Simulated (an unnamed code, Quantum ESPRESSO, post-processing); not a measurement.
# Calculated records

## Ballistic transmission: vacuum gap of 4.5 Å between two Al(100) faces

The cell holds 12 atoms: 12 Al. Cell: a = 2.857 Å, b = 2.857 Å, c = 26.720 Å, α = 90.0°, β = 90.0°, γ = 90.0°. It derives from Al. Regions: left lead, 6 atoms (6 Al); right lead, 6 atoms (6 Al). The structure is stacked along c, and the current runs across the ab planes.

```
Al
1.0
     2.85671    0.00000    0.00000
     0.00000    2.85671    0.00000
     0.00000    0.00000   26.72000
Al
12
Direct
  0.00000 0.00000 0.00000
  0.50000 0.50000 0.07560
  0.00000 0.00000 0.15120
  0.50000 0.50000 0.22680
  0.00000 0.00000 0.30240
  0.50000 0.50000 0.37799
  0.00000 0.00000 0.54641
  0.50000 0.50000 0.62201
  0.00000 0.00000 0.69760
  0.50000 0.50000 0.77320
  0.00000 0.00000 0.84880
  0.50000 0.50000 0.92440
```

```
method                                                     : plane-wave DFT, LDA, GBRV ultrasoft pseudopotentials (and 3 further levels or steps)
program                                                    : Quantum ESPRESSO 7.5, the unnamed code and post-processing
settings of one run                                        : cutoff 40 Ry, smearing, Marzari-Vanderbilt smearing, smearing width 0.01 Ry, SCF threshold 1.00e-7 Ry, gbrv-lda-1.5 potentials, 8×8×1 k-mesh, mpi ranks 2, pools 2, omp threads 1
notes                                                      : the unnamed code finds a step of 34 meV across the lead’s period inside the junction cell: the lead is too short to be bulk-like, which bears on both codes. The mean rests on 21 distinct points, the heaviest weighing 0.08, and the mesh was not tested, so even the second digit is unsure. The geometry is as built, not relaxed, and the leads are short. Semilocal functionals lack the image potential in a vacuum gap.
conductance from T at the Fermi level, a cell (G₀ = 2e²/h) : 0.0751 G₀
conductance per area                                       : 71.3 S/μm²
lead channels per spin                                     : 1.61
the same conductance by unnamed                            : 0.0775 G₀
```

The junction conducts 0.0751 G₀ a cell at the Fermi level (LDA, GBRV ultrasoft). At the Fermi level the junction passes 4.7 % of what the leads offer.

Wall times in the study that this comes from, which may hold more runs than are used here (LDA, Al, 12 atoms), on shared hosts:

| program | run | k-mesh | cutoff | hardware | wall time |
| --- | --- | --- | --- | --- | --- |
| unnamed code | SCF and transmission | 8×8×1 | 420 eV | 2 threads of Arm Neoverse V1 | 15 s |

Each time is that of one step. Some steps read the files of earlier runs, which need not all be listed here.

[Logs are printed without paths, hosts, clocks, repeated set-up lines and the standing remarks that a program may print on its own settings, such as how far it seeks lower states.]

[Hosts, paths, dates, database ids (printed as entryN), source tags and the programs' standing remarks are cut or masked in the printed files.]

[Maps of the electrostatic potential energy from the unnamed code leave out the sawtooth potential of an applied field or a dipole correction, so their vacuum need not be flat; planar profiles and work functions include it.]
